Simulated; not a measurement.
# The potential step between two gates: 2H-MoTe2 3 layers, 2H (AA')

Two oppositely charged gates put a neutral stack in a displacement field D. The voltage between them is D/ε₀ times an electrical distance, shorter than the real one because the stack screens.

How it was computed: unnamed code, plane waves with PAW datasets (the program's set soft_1), PBE-D3(BJ); isolated slab, charged sheets 5 Å from the outer atoms behind model barriers, atoms held. Voltages count from the uncharged case.

| run | D/ε₀ (V/nm) | step in an electron's potential, upper less lower gate (eV) |
| --- | --- | --- |
| run 1 | −1.810 | −1.537 |
| run 2 | 0.000 | 0.000 |
| run 3 | 0.905 | 0.768 |
| run 4 | 1.810 | 1.536 |
| run 5 | 2.714 | 2.304 |
| run 6 | 3.619 | ? |

**Question.** What value belongs in the row marked “?”, and how far can the other rows tell?

A least-squares line through the 5 rows shown has slope 0.8490 and intercept −0.0003; no row lies more than 0.001 eV off it. The size of the slope, 0.849 nm, is the electrical distance; the sheets are 2.734 nm apart, and screening reaches beyond the outer atoms. At 3.619 it gives 0.8490 × 3.619 + (−0.0003) = 3.072 eV, beyond the rows fitted. Rounding and scatter of the rows alone allow about ±0.001 eV there.

The run itself gives 3.071 eV: a miss of −0.001 eV, or 0.0 % of the value. Screening stays linear to within 1 % over this range.

Caveats: The gates are model sheets, not atoms. Spin-orbit coupling is left out, which changes the bands of elements this heavy.

Measured cost of this study's runs, whether or not they are used above (PBE-D3(BJ), Te2Mo, 9 atoms, cutoff 420 eV), all on 4 threads of Arm Neoverse V1, shared host:

| run | k-mesh | runs | wall time |
| --- | --- | --- | --- |
| cell relaxation | 12×12×1 | 1 | 5.9 min |
| SCF, bands and DOS | 24×24×1 | 3 | 4.9 to 5.1 min each |
| SCF and bands | 24×24×1 | 3 | 4.9 to 5.2 min each |
